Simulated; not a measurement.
**What other settings do to the phonons of Be2N (built on the sites of a database entry of Ba2N)**

Which inputs matter for the phonons of Be2N (built on the sites of a database entry of Ba2N), and which break the run?

Main program and level: unnamed code; DFT PBEsol, scalar-relativistic, plane waves, PseudoDojo norm-conserving pseudopotentials.

The structure was built from a prototype and need not be the compound's stable phase.

## Step 1: The structure

The structure is trigonal, space group R-3m (No. 166). Conventional cell: a = 2.648 Å, b = 2.648 Å, c = 12.073 Å, α = 90.00°, β = 90.00°, γ = 120.00°. Be has 3 N at 1.72 Å nearest. Nearest to N lie 6 Be at 1.72 Å. Farther neighbours and most contacts between anions are not listed.

## Step 2: Linear response at the zone centre

The cell comes from relaxations at this level that are not shown. The zone centre is the only wavevector solved here; it holds the modes that light can see, as far as symmetry allows. No field response is asked, since the mesh shows no gap.

Contents of input.yaml:

```yaml
crystal:
  lattice:
    - [1.3242419817, 0.7645514645, 4.0242101329]
    - [-1.3242419817, 0.7645514645, 4.0242101329]
    - [0.0, -1.5291029293, 4.0242101328]
  atoms:
    - { symbol: Be, position: [0.2672276765, 0.2672276765, 0.2672276765] }
    - { symbol: Be, position: [0.7327723235, 0.7327723235, 0.7327723235] }
    - { symbol: "N", position: [0.0, 0.0, 0.0] }
kpoints:
  mp_grid: { grid: [18, 18, 18] }
hamiltonian:
  xc: pbesol
  pseudopotentials: { kind: nc, accuracy: standard }
scf:
  occupations: { method: methfessel_paxton, width: 0.15 }
output:
  eigenvalues: true
phonons:
  method: dfpt
```

Started as:

```sh
$ dft run input.yaml --threads 4 --pin off --max-ram 7168MiB --backend cpu --events-out ev --progress --plain --runs-dir out
```

Numbers of over 12 decimals in the logs are rounded to 6 here.

The program printed:

```text
Engine: dft, aarch64-unknown-linux-gnu
Pseudopotentials: kind: nc
Pseudopotential: Be, nc, valence charge 4, recommended cutoff 1197.300995 eV (normal), Be.nc.paw (PseudoDojo's, or run here from an input of PseudoDojo's; its table is named by hamiltonian.pseudopotentials.accuracy)
Pseudopotential: N, nc, valence charge 5, recommended cutoff 1142.878222 eV (normal), N.nc.paw (PseudoDojo's, or run here from an input of PseudoDojo's; its table is named by hamiltonian.pseudopotentials.accuracy)
Functional definition: PBEsol
  exchange = pbesol_x
  correlation = pbesol_c
Crystal: 3 atoms, lattice volume = 24.446 Å³
Basis set: ecut = 1197.300995 eV, 2321 PW (Γ), exchange–correlation on 100×100×100 points (8 copies of the dense FFT grid, shifted against one another)
Bands: 11, of which v1, the nominal top of the filled ones, is band 7 counted from 1 (6 counted from 0)
Symmetry: 12 space group operations
k-points: 1550 of 5832 (irreducible under 2 space group operations, time reversal used)
Non-local potential: Be, projectors of the file, l = 0: 2, l = 1: 2
Non-local potential: N, projectors of the file, l = 0: 2, l = 1: 2
Initial density: superposition of atomic densities (chi_scale 0.1, normalization cell, long waves kept (reshape's long-wave potential 0.10 eV rms))
Initial wavefunctions: pseudopotential atomic-orbital guess
Functional: x = pbesol(κ = 0.804, μ = 0.123457), c = pbesol(β = 0.046)
SCF iter   1: F=—  HF=-1039.075431 eV  |F-HF|=—  |Δ(HF+E_count)|=         —  Δρ=8.92e-2  dr2=2.59e0  ethr=3.10e-3  ⟨swp⟩=6.1  Hψ=128724  notcnv=0
preconditioner: auto → none  [metal: Δε(μ)=0.005 eV  Ē_g=15.746 eV  σ=0.150 eV  W_gap=0.03  n_scr=2 (ndim 8)  ℏωp=22.5 eV  f_vac=0.000  D(μ)=0.68/eV (n_scr^D=2)  sad-step TF]
SCF iter   2: F=—  HF=-1038.482926 eV  |F-HF|=—  |Δ(HF+E_count)|=   5.93e-1  S|Δr|=    0.00e0  Δρ=3.64e-2  dr2=5.36e-1  ethr=3.10e-3  ⟨swp⟩=2.6  Hψ=41845  notcnv=0  defer=333
SCF iter   3: F=—  HF=-1038.284880 eV  |F-HF|=—  |Δ(HF+E_count)|=   1.98e-1  S|Δr|=    0.00e0  Δρ=1.03e-2  dr2=9.47e-3  ethr=3.10e-3  ⟨swp⟩=2.7  Hψ=32380  notcnv=0  defer=333
SCF iter   4: F=—  HF=-1038.284555 eV  |F-HF|=—  |Δ(HF+E_count)|=   3.25e-4  S|Δr|=    0.00e0  Δρ=2.44e-3  dr2=8.19e-4  ethr=7.28e-5  ⟨swp⟩=1.5  Hψ=30820  notcnv=0  defer=265
SCF iter   5: F=—  HF=-1038.284537 eV  |F-HF|=—  |Δ(HF+E_count)|=   1.77e-5  S|Δr|=    0.00e0  Δρ=1.47e-4  dr2=4.21e-6  ethr=6.30e-6  ⟨swp⟩=2.6  Hψ=23524  notcnv=0  defer=265
SCF iter   6: F=—  HF=-1038.284537 eV  |F-HF|=—  |Δ(HF+E_count)|=   4.15e-8  S|Δr|=    0.00e0  Δρ=1.92e-5  dr2=3.00e-8  ethr=3.24e-8  ⟨swp⟩=2.3  Hψ=22914  notcnv=0  defer=265
SCF iter   7: F=—  HF=-1038.284596 eV  |F-HF|=—  |Δ(HF+E_count)|=   5.90e-5  S|Δr|=    0.00e0  Δρ=1.25e-6  dr2=1.42e-10  ethr=2.31e-10  ⟨swp⟩=2.5  Hψ=24252  notcnv=0  defer=265
SCF iter   8: F=-1038.284596 eV  HF=-1038.284596 eV  |F-HF|=4.55e-13  |Δ(HF+E_count)|=  9.23e-11  S|Δr|=    0.00e0  Δρ=1.41e-7  dr2=6.59e-13  ethr=1.00e-12  ⟨swp⟩=7.1  Hψ=79273  notcnv=0
SCF 1 converged in 8 iterations: F = -1038.284596 eV  dr2 = 6.59e-13
DFPT response loops at Γ: preconditioner auto → Kerker (q_TF=auto, 2.456 Å⁻¹) (partly filled bands, converged f_vac=0.000); β = 1.00, the filter's whole step (`scf.mixing.beta` (0.50) is not read by the response loops under this deck's `scf.mixing.preconditioner`; to damp them name `kerker` or `kerker_dos`, under which they read `scf.mixing.beta`, and type it under 1.00, their step now; both keys bind the ground state too); Broyden in place of MSR1
SCF converged after 8 iterations
Stability not checked: this state was not tested for a lower state beside it, because cold or Methfessel-Paxton smearing, or corrected tetrahedra, fill the levels in a way that the test cannot read (fill_not_monotonic; see scf.lower_state_search)
Free energy (F): -1038.284596 eV
Harris-Foulkes:  -1038.284596 eV  (|F-HF|=4.55e-13)
Internal energy: -1038.284378 eV  (E = F + TS)
E sigma→0 (E₀):  -1038.284542 eV
Entropy (-TS):   -0.000218 eV (-0.073 meV/atom)
Fermi energy:    8.771251 eV
--- Per-component energies (eV) ---
  E_band       = -359.919764
  E_kinetic    = 669.037285
  E_local      = -670.911097  (includes V_loc(G=0)·N_el)
  E_nonlocal   = -582.181513
  E_hartree    = 243.442930
  E_xc         = -213.706065
  E_vxc        = -262.750293  (∫ρ·V_xc dr)
  E_ewald      = -483.965918
  E_smearing   = -0.000218  (= −TS)
  E_closure    = 0.000000  (closes the sum)
  Σ components = -1038.284596   (vs F -1038.284596, Δ=0.00e0)
--- Band table (eV; the first three rows and the last of 1550) ---
  k-point 0: bands = [... 3 lower, 2.0369, 3.6807, 6.4401, 6.4401, 16.5052, 16.5766, 16.9881, 16.9881]
  k-point 1: bands = [... 3 lower, 2.0422, 3.7940, 6.1576, 6.3428, 16.4280, 16.6650, 17.0401, 17.1297]
  k-point 2: bands = [... 3 lower, 2.0673, 4.1196, 5.4021, 6.0771, 16.0691, 16.8678, 17.2280, 17.4910]
  k-point 1549: bands = [... 3 lower, -0.4778, 6.4097, 6.4097, 8.9446, 13.2978, 16.6460, 17.1825, 17.1825]
--- Phonons (Γ-DFPT): 4 representative perturbations + reference, on 1550 of 5832 k-points (Σ response iterations 15) ---
  k mesh reduced under 2 symmetry operations, with k and −k counted as one. Each operation leaves every solved perturbation unchanged. A smaller set is not used because it would not reduce the number of displacements times k-points to solve
  ASR residual: 2.913e-5 → 0.000e0 eV/Å²; symmetrization residual: 5.353e-6 eV/Å²
  ASR residual per site (eV/Å²): 9.53e-6 9.53e-6 2.91e-5
  Γ frequencies (cm⁻¹): 0.00 0.00 0.00 527.56 527.56 567.47 719.85 719.85 779.96
  non-analytic LO–TO correction: not included (Born effective charges unavailable; polar crystals: no LO–TO splitting at Γ)
```

Elapsed: 3.7 min, on 4 threads of Arm Neoverse V2, shared host; peak memory 4 GiB.

In the SCF lines HF is the Harris–Foulkes energy and dr2 the Hartree energy of the density residual, in eV; the loop may stop once dr2 is under the threshold and the program's other checks hold. Hψ counts applications of the Hamiltonian.

This step gave:

- volume per atom: 8.149 Å³
- gap on the k-mesh: 0 eV
- sum-rule residual before enforcement: 2.91e-5 eV/Å²
- point group: -3m
- highest optical mode at the zone centre (no LO-TO term): 780.0 cm⁻¹
- lowest optical zone-centre mode: 527.6 cm⁻¹

Patterns of degenerate modes are one choice out of their space. Modes at Γ, with each element's share of the kinetic energy:

| mode | frequency (cm⁻¹) | symmetry | Be % | N % |
| --- | --- | --- | --- | --- |
| 1 | 0.0 | acoustic | 56 | 44 |
| 2 | 0.0 | acoustic | 56 | 44 |
| 3 | 0.0 | acoustic | 56 | 44 |
| 4 | 527.6 | Eg | 100 | 0 |
| 5 | 527.6 | Eg | 100 | 0 |
| 6 | 567.5 | A2u | 44 | 56 |
| 7 | 719.9 | Eu | 44 | 56 |
| 8 | 719.9 | Eu | 44 | 56 |
| 9 | 780.0 | A1g | 100 | 0 |

Displacements in mode 5 (527.6 cm⁻¹), the largest set to 1:
```
Be1 -1.00  0.23  0.00
Be2  1.00 -0.23  0.00
N3   0.00  0.00  0.00
```

Displacements in mode 9 (780.0 cm⁻¹), the largest set to 1:
```
Be1  0.00  0.00  1.00
Be2  0.00  0.00 -1.00
N3   0.00  0.00  0.00
```

Before it was imposed, the acoustic sum rule was missed by 2.9e-5 eV/Å². Small misses are needed for a sound result but don't prove that mesh and cutoff are converged. The lowest optical mode is real, 528 cm⁻¹.

## Step 3: Test: a smaller cell

The change under test: a smaller cell. A smaller cell should stiffen most modes. Against the base run the input also has a 2×2×2 q mesh and a cap on SCF iterations.

Contents of input.yaml:

```yaml
crystal:
  lattice:
    - [1.2580298826, 0.7263238913, 3.8229996262]
    - [-1.2580298826, 0.7263238913, 3.8229996262]
    - [0.0, -1.4526477828, 3.8229996262]
  atoms:
    - { symbol: Be, position: [0.2672276765, 0.2672276765, 0.2672276765] }
    - { symbol: Be, position: [0.7327723235, 0.7327723235, 0.7327723235] }
    - { symbol: "N", position: [0.0, 0.0, 0.0] }
kpoints:
  mp_grid: { grid: [18, 18, 18] }
hamiltonian:
  xc: pbesol
  pseudopotentials: { kind: nc, accuracy: standard }
scf:
  occupations: { method: methfessel_paxton, width: 0.15 }
  max_iter: 70
output:
  eigenvalues: true
phonons:
  method: dfpt
  qmesh: [2, 2, 2]
  temperatures: { t_max: 1000, t_step: 50 }
  qpath:
    path:
      - [[0.0, 0.0, 0.0], [0.5, 0.5, 0.5], [0.80926972, 0.19073028, 0.5]]
      - [[0.5, -0.19073028, 0.19073028], [0.5, 0.0, 0.0], [0.0, 0.0, 0.0], [0.34536514, -0.34536514, 0.0]]
      - [[0.65463486, 0.0, 0.34536514], [0.5, 0.0, 0.5], [0.0, 0.0, 0.0]]
    npoints: 10
```

The program printed:

```text
Engine: dft, aarch64-unknown-linux-gnu
Pseudopotentials: kind: nc
Pseudopotential: Be, nc, valence charge 4, recommended cutoff 1197.300995 eV (normal), Be.nc.paw (PseudoDojo's, or run here from an input of PseudoDojo's; its table is named by hamiltonian.pseudopotentials.accuracy)
Pseudopotential: N, nc, valence charge 5, recommended cutoff 1142.878222 eV (normal), N.nc.paw (PseudoDojo's, or run here from an input of PseudoDojo's; its table is named by hamiltonian.pseudopotentials.accuracy)
Functional definition: PBEsol
  exchange = pbesol_x
  correlation = pbesol_c
Crystal: 3 atoms, lattice volume = 20.959 Å³
Basis set: ecut = 1197.300995 eV, 1965 PW (Γ), exchange–correlation on 96×96×96 points (8 copies of the dense FFT grid, shifted against one another)
Bands: 11, of which v1, the nominal top of the filled ones, is band 7 counted from 1 (6 counted from 0)
Symmetry: 12 space group operations
k-points: 580 of 5832
Non-local potential: Be, projectors of the file, l = 0: 2, l = 1: 2
Non-local potential: N, projectors of the file, l = 0: 2, l = 1: 2
Initial density: superposition of atomic densities (chi_scale 0.1, normalization cell, long waves kept (reshape's long-wave potential 0.07 eV rms))
Initial wavefunctions: pseudopotential atomic-orbital guess
Functional: x = pbesol(κ = 0.804, μ = 0.123457), c = pbesol(β = 0.046)
SCF iter   1: F=—  HF=-1039.111119 eV  |F-HF|=—  |Δ(HF+E_count)|=         —  Δρ=1.15e-1  dr2=3.50e0  ethr=3.10e-3  ⟨swp⟩=6.0  Hψ=47678  notcnv=0
preconditioner: auto → none  [metal: Δε(μ)=0.002 eV  Ē_g=17.534 eV  σ=0.150 eV  W_gap=0.01  n_scr=2 (ndim 8)  ℏωp=24.3 eV  f_vac=0.000  D(μ)=0.60/eV (n_scr^D=2)  sad-step TF]
SCF iter   2: F=—  HF=-1038.258913 eV  |F-HF|=—  |Δ(HF+E_count)|=   8.52e-1  S|Δr|=    0.00e0  Δρ=4.61e-2  dr2=7.80e-1  ethr=3.10e-3  ⟨swp⟩=2.5  Hψ=15947  notcnv=0  defer=127
SCF iter   3: F=—  HF=-1037.958024 eV  |F-HF|=—  |Δ(HF+E_count)|=   3.01e-1  S|Δr|=    0.00e0  Δρ=1.20e-2  dr2=9.95e-3  ethr=3.10e-3  ⟨swp⟩=3.0  Hψ=13753  notcnv=0  defer=127
SCF iter   4: F=—  HF=-1037.957144 eV  |F-HF|=—  |Δ(HF+E_count)|=   8.79e-4  S|Δr|=    0.00e0  Δρ=2.91e-3  dr2=8.65e-4  ethr=7.66e-5  ⟨swp⟩=1.3  Hψ=11480  notcnv=0  defer=103
SCF iter   5: F=—  HF=-1037.957100 eV  |F-HF|=—  |Δ(HF+E_count)|=   4.42e-5  S|Δr|=    0.00e0  Δρ=1.73e-4  dr2=4.83e-6  ethr=6.66e-6  ⟨swp⟩=2.2  Hψ=8488  notcnv=0  defer=103
SCF iter   6: F=—  HF=-1037.957096 eV  |F-HF|=—  |Δ(HF+E_count)|=   4.66e-6  S|Δr|=    0.00e0  Δρ=2.26e-5  dr2=2.33e-8  ethr=3.72e-8  ⟨swp⟩=2.4  Hψ=8536  notcnv=0  defer=103
SCF iter   7: F=—  HF=-1037.957024 eV  |F-HF|=—  |Δ(HF+E_count)|=   7.11e-5  S|Δr|=    0.00e0  Δρ=1.39e-6  dr2=1.47e-10  ethr=1.79e-10  ⟨swp⟩=2.4  Hψ=9352  notcnv=0  defer=103
SCF iter   8: F=-1037.957024 eV  HF=-1037.957024 eV  |F-HF|=1.14e-12  |Δ(HF+E_count)|=  7.19e-11  S|Δr|=    0.00e0  Δρ=1.52e-7  dr2=2.29e-12  ethr=1.00e-12  ⟨swp⟩=7.2  Hψ=28681  notcnv=0
SCF 1 converged in 8 iterations: F = -1037.957024 eV  dr2 = 2.29e-12
phonons: the bands overlap, so this run is a metal and interpolates without the dipole-dipole term. If the crystal is really an insulator or semiconductor, its LO-TO splitting is missing
NSCF: frozen V_eff on 580 k-points
NSCF: frozen V_eff on 1550 k-points
DFPT response loops at q = (0, 0, 0) (fractional): preconditioner auto → Kerker (q_TF=auto, 2.520 Å⁻¹) (partly filled bands, converged f_vac=0.000); β = 1.00, the filter's whole step (`scf.mixing.beta` (0.50) is not read by the response loops under this deck's `scf.mixing.preconditioner`; to damp them name `kerker` or `kerker_dos`, under which they read `scf.mixing.beta`, and type it under 1.00, their step now; both keys bind the ground state too); Broyden in place of MSR1
NSCF: frozen V_eff on 3100 k-points
DFPT response loops at q = (0, 0, -0.5) (fractional): mixed as the last ones told, above
NSCF: frozen V_eff on 5840 k-points
DFPT response loops at q = (0, -0.5, -0.5) (fractional): mixed as the last ones told, above
phonons.qmesh, q = [0.0000, -0.5000, -0.5000]: its response loops start from zero, take more passes and end by a threshold: the memory limit or budget leaves too little room for the subspace of the ground state's own states beside the solves, or none could be made (phonons.method)
```

It took 7.2 min on 4 threads; peak memory 4.5 GiB.

The run was cut off at the time limit after its SCF cycle had converged; no result of it is taken.

The program's message: “Warning: RAYON_NUM_THREADS=4 ignor”

The fault put into the input: a cell 5 % too short on each side.

(Part 1 of 2 ends here.)

[Logs are printed without paths, hosts, clocks, repeated set-up lines and the standing remarks that a program may print on its own settings, such as how far it seeks lower states.]

[Hosts, paths, dates, database ids (printed as entryN), source tags and the programs' standing remarks are cut or masked in the printed files.]
